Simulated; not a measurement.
## Pb on Cu(110), ontop start, 2x2 cell: work function, bands and core levels

Wanted: core-level shifts and unfolded surface bands for Pb on Cu(110), ontop start, 2x2 cell. Spin–orbit coupling is left out of the bands throughout.

Method: DFT, PBE, plane-wave PAW, scalar-relativistic; PAW set soft_1.

This is a report of a sequence of runs, with most program output left out.

### 1. Starting point

The cell holds 5 atoms: 5 Cu. Cell: a = 3.630 Å, b = 2.567 Å, c = 20.134 Å, α = 90.0°, β = 90.0°, γ = 90.0°. It derives from Cu. Vacuum lies along c.

### 2. The clean face

The clean face is the reference for what the added atoms change.

input.yaml

```yaml
crystal:
  lattice:
    - [3.63, 0.0, 0.0]
    - [0.0, 2.5667976157, 0.0]
    - [0.0, 0.0, 20.1335952314]
  atoms:
    - { symbol: Cu, position: [0.0, 0.0, 0.627488289] }
    - { symbol: Cu, position: [0.5, 0.5, 0.563744145] }
    - { symbol: Cu, position: [0.0, 0.0, 0.5] }
    - { symbol: Cu, position: [0.5, 0.5, 0.436255855] }
    - { symbol: Cu, position: [0.0, 0.0, 0.372511711] }
kpoints:
  mp_grid: { grid: [12, 16, 1] }
scf:
  occupations: { method: fermi_dirac, width: 0.05 }
  n_extra_bands: 12
hamiltonian:
  xc: pbe
  pseudopotentials: { kind: paw, paw: { folder: soft_1 } }
output:
  forces: true
  write_potential: true
  volumetric_format: []
  dos:
    projected: true
    de: 0.05
    e_range: [-30, 12]
    method: { smearing: { sigma: 0.1, scheme: gaussian } }
efield:
  axis: 3
  dipole_correction: true
relax:
  f_tol: 0.03
  max_steps: 50
  constraints: [{ sites: [2, 3, 4] }]
```

Started as:

```sh
> dft run input.yaml --threads 8 --pin off --max-ram 40960MiB --backend cuda --events-out ev --progress --plain --runs-dir out
```

It took 5 s on 1 × NVIDIA GB200 with 8 threads of Arm Neoverse V2, shared host; peak memory 1.4 GiB.

Step by step:

```csv
step,energy less that of the first step (eV),largest force component (eV/Å)
1,0.0000,0.4149
2,-0.0156,0.2619
3,-0.0261,0.0158
4,-0.0261,0.0153
```

Forces are held to the 4 operations that the run works with; a distortion that breaks them can't arise in this run.

The atoms that moved most (Å):

```csv
atom,dx,dy,dz,length
Cu1,0.000,0.000,-0.085,0.085
Cu2,0.000,0.000,0.044,0.044
```

The relaxed structure:

```cif
data_structure
_symmetry_space_group_name_H-M 'P 1'
_symmetry_Int_Tables_number 1
_cell_length_a 3.6300
_cell_length_b 2.5668
_cell_length_c 20.1336
_cell_angle_alpha 90.000
_cell_angle_beta 90.000
_cell_angle_gamma 90.000
_cell_volume 187.59
loop_
_atom_site_label
_atom_site_type_symbol
_atom_site_fract_x
_atom_site_fract_y
_atom_site_fract_z
_atom_site_occupancy
Cu1 Cu 0.00000 0.00000 0.62327 1
Cu2 Cu 0.50000 0.50000 0.56595 1
Cu3 Cu 0.00000 0.00000 0.50000 1
Cu4 Cu 0.50000 0.50000 0.43626 1
Cu5 Cu 0.00000 0.00000 0.37251 1
```

Numbers from this step:

```yaml
free_energy: -33124.0786 eV
energy_at_zero_smearing: -33124.0701 eV
smearing_term_ts: 0.01700 eV
fermi_energy: 2.188 eV
symmetry_operations: 4
zero_of_energy: Fermi level
share_of_occupied_states_in_no_projected_shell: 0.0127 of the occupied states in the window
dos_at_the_fermi_level: 2.159 states/eV/cell
work_function_upper_face: 4.385 eV
work_function_lower_face: 4.348 eV
```

This run's widths, added to any smearing of the DOS itself: Gaussian 0.15 eV, Lorentzian 0.05 eV plus 0.05 an eV of depth. Intensity against binding energy, zero at the Fermi level; values in % of the maximum within 13 eV:

```csv
binding energy (eV),21.2 eV,40.8 eV,900 eV,1486.7 eV,5414.7 eV
-1.0,0.507,0.472,0.520,0.532,0.674
-0.5,0.738,0.691,0.760,0.781,1.06
0.0,2.57,2.31,2.89,3.40,10.8
0.5,5.11,4.74,5.61,6.39,17.8
1.0,11.7,11.3,12.2,13.0,24.3
1.5,90.8,90.2,91.0,91.1,92.2
2.0,83.4,80.5,84.4,84.8,86.8
2.5,68.4,63.0,69.7,70.2,73.2
3.0,59.8,52.8,61.5,62.0,65.0
3.5,41.4,35.5,42.7,43.3,47.7
4.0,29.8,22.7,31.7,32.7,41.4
4.5,15.3,11.6,16.6,17.6,30.1
5.0,5.49,4.32,6.20,6.99,18.3
5.5,2.62,2.13,3.16,3.90,14.9
6.0,1.51,1.25,1.97,2.65,12.9
6.5,0.950,0.804,1.33,1.90,10.6
7.0,0.589,0.503,0.844,1.23,7.18
7.5,0.425,0.362,0.640,0.973,6.07
8.0,0.326,0.277,0.519,0.817,5.39
8.5,0.244,0.208,0.364,0.547,3.35
9.0,0.180,0.155,0.216,0.268,1.05
9.5,0.148,0.128,0.166,0.191,0.558
10.0,0.125,0.109,0.138,0.153,0.383
```

The planar mean, electrostatic potential oscillates, so the rows of the table below give means over windows of 1.19 Å about each position, cut where the curve ends. Its maxima inside the range that stand out by 2 % of the span (Å: eV): 8.2: -7.42, 9.4: -7.57, 10.7: -6.79, 11.9: -9.76. Its minima: 7.6: -10.7, 8.8: -11.4, 10.0: -11.4, 11.5: -11.6, 12.5: -11.2.

From the Fermi level. Planar mean, electrostatic potential against z; means over each step:

z (Å), planar mean, electrostatic potential (eV) and a bar from the least value:
```
     0.59        4.4 ##############################
     1.78        4.3 ##############################
     2.97        4.3 ##############################
     4.17        4.3 ##############################
     5.35        4.2 ##############################
     6.54        0.6 ######################
     7.73       -9.0 ##
     8.93       -9.6 #
    10.12       -9.5 #
    11.30       -9.9 
    12.49       -9.4 #
    13.69        2.1 #########################
    14.88        4.3 ##############################
    16.06        4.4 ##############################
    17.25        4.4 ##############################
    18.44        4.4 ##############################
    19.63        4.4 ##############################
```

Recipe: projected DOS times atomic cross section and asymmetry factor (unpolarised light, 60° from the beam), occupied states only, Fermi edge at 300 K, a Lorentzian width of 0.05 eV growing by 0.05 eV per eV of binding energy, and a resolution of 0.15 eV. Each atom is damped by exp[−depth/(λ cos θ)], θ = 75° from the normal, λ from the universal curve. Curves are cut 10 eV under the photon energy, above any shell that the free atom's threshold puts out of reach, or at the lower edge of the window: 10.2 eV at 21.2 eV, 10.2 eV at 40.8 eV, 10.2 eV at 900 eV, 10.2 eV at 1486.7 eV and 10.2 eV at 5414.7 eV. Matrix elements of the solid and inelastic losses aren't modelled, nor non-dipole terms, which matter above 3 keV.

Share of each shell in the spectrum's area (%), by photon energy:

```csv
shell,21.2 eV,40.8 eV,900 eV,1486.7 eV,5414.7 eV
Cu 4s,0.4,0.4,1.8,3.8,28.3
Cu 3d,99.5,99.6,98.2,96.1,71.4
```

At the Fermi level the DOS is 2.16 states/eV a cell.

### 3. Relaxation

System of this step: Cu20Pb. The cell holds 21 atoms: 1 Pb and 20 Cu. Cell: a = 7.260 Å, b = 5.134 Å, c = 22.784 Å, α = 90.0°, β = 90.0°, γ = 90.0°. It derives from Cu. How the cell was made: adsorbate; added: Pb; site: ontop; coverage 0.25 monolayer; cell: 2x2; on one face. Regions: ad, 1 atom (1 Pb); L1, 4 atoms (4 Cu); L2, 4 atoms (4 Cu); L3, 4 atoms (4 Cu); rest, 8 atoms (8 Cu). Vacuum lies along c.

The cut or typed positions aren't at rest, and spectra shift with geometry, so the relaxation comes first. 12 atoms are held to stand for the bulk. A dipole correction cancels the field between unlike faces.

input.yaml

```yaml
crystal:
  lattice:
    - [7.26, 0.0, 0.0]
    - [0.0, 5.1335952314, 0.0]
    - [0.0, 0.0, 22.7835952314]
  atoms:
    - { symbol: Pb, position: [0.001654729, 0.0, 0.670815781] }
    - { symbol: Cu, position: [0.0, 0.0, 0.554504024] }
    - { symbol: Cu, position: [0.5, 0.0, 0.554504024] }
    - { symbol: Cu, position: [0.0, 0.5, 0.554504024] }
    - { symbol: Cu, position: [0.5, 0.5, 0.554504024] }
    - { symbol: Cu, position: [0.25, 0.25, 0.498174073] }
    - { symbol: Cu, position: [0.75, 0.25, 0.498174073] }
    - { symbol: Cu, position: [0.25, 0.75, 0.498174073] }
    - { symbol: Cu, position: [0.75, 0.75, 0.498174073] }
    - { symbol: Cu, position: [0.0, 0.0, 0.441844121] }
    - { symbol: Cu, position: [0.5, 0.0, 0.441844121] }
    - { symbol: Cu, position: [0.0, 0.5, 0.441844121] }
    - { symbol: Cu, position: [0.5, 0.5, 0.441844121] }
    - { symbol: Cu, position: [0.25, 0.25, 0.38551417] }
    - { symbol: Cu, position: [0.75, 0.25, 0.38551417] }
    - { symbol: Cu, position: [0.25, 0.75, 0.38551417] }
    - { symbol: Cu, position: [0.75, 0.75, 0.38551417] }
    - { symbol: Cu, position: [0.0, 0.0, 0.329184219] }
    - { symbol: Cu, position: [0.5, 0.0, 0.329184219] }
    - { symbol: Cu, position: [0.0, 0.5, 0.329184219] }
    - { symbol: Cu, position: [0.5, 0.5, 0.329184219] }
kpoints:
  mp_grid: { grid: [4, 6, 1] }
scf:
  occupations: { method: fermi_dirac, width: 0.05 }
  n_extra_bands: 16
hamiltonian:
  xc: pbe
  pseudopotentials: { kind: paw, paw: { folder: soft_1 } }
output:
  forces: true
  write_potential: true
  volumetric_format: []
efield:
  axis: 3
  dipole_correction: true
relax:
  f_tol: 0.03
  max_steps: 45
  constraints: [{ sites: [9, 10, 11, 12, 13, 14, 15, 16, 17, 18, 19, 20] }]
```

Elapsed: 22 s, on 1 × NVIDIA GB200 with 8 threads; peak memory 1.6 GiB; 71 s of CPU time.

Step by step:

```csv
step,energy less that of the first step (eV),largest force component (eV/Å)
1,0.0000,1.1652
2,-0.2121,0.5828
3,-0.3411,0.2981
4,-0.3516,0.1014
5,-0.3529,0.0309
6,-0.3686,0.1417
7,-0.4121,0.2580
8,-0.4862,0.3858
9,-0.5942,0.5211
10,-0.7363,0.6407
11,-0.9046,0.7026
12,-1.0817,0.6366
13,-1.2329,0.4160
14,-1.3450,0.2097
15,-1.3623,0.1489
16,-1.3764,0.0062
17,-1.3764,0.0061
```

The run keeps the 2 symmetry operations that it works with, so distortions that break them were not tested.

The atoms that moved most (Å):

```csv
atom,dx,dy,dz,length
Pb1,1.805,0.000,-1.097,2.112
Cu3,0.218,0.000,-0.074,0.230
Cu2,-0.216,0.000,-0.074,0.228
Cu6,0.000,-0.008,0.074,0.074
Cu8,0.000,0.008,0.074,0.074
Cu7,0.000,0.046,-0.028,0.054
Cu9,0.000,-0.046,-0.028,0.054
Cu5,-0.002,0.000,-0.019,0.019
```

Numbers from this step:

| Property | Result |
| --- | --- |
| free energy | -144405.5778 eV |
| energy at zero smearing | -144405.5433 eV |
| smearing term TS | 0.06904 eV |
| Fermi energy | 2.087 eV |
| symmetry operations | 2 |
| work function, upper face | 4.058 eV |
| work function, lower face | 4.303 eV |

The relaxation ends 66 meV an atom lower, with a largest force component of 0.0061 eV/Å on the free atoms. For the work function, upper face, step 2 gave 4.39 eV; this run, with 21 atoms, gives 4.06 eV (-7 %).

(Continued in part 2 of 3.)

[Logs are printed without paths, hosts, clocks, repeated set-up lines and the standing remarks that a program may print on its own settings, such as how far it seeks lower states.]

[Hosts, paths, dates, database ids (printed as entryN), source tags and the programs' standing remarks are cut or masked in the printed files.]

[Maps of the electrostatic potential energy from the program leave out the sawtooth potential of an applied field or a dipole correction, so their vacuum need not be flat; work functions include it.]
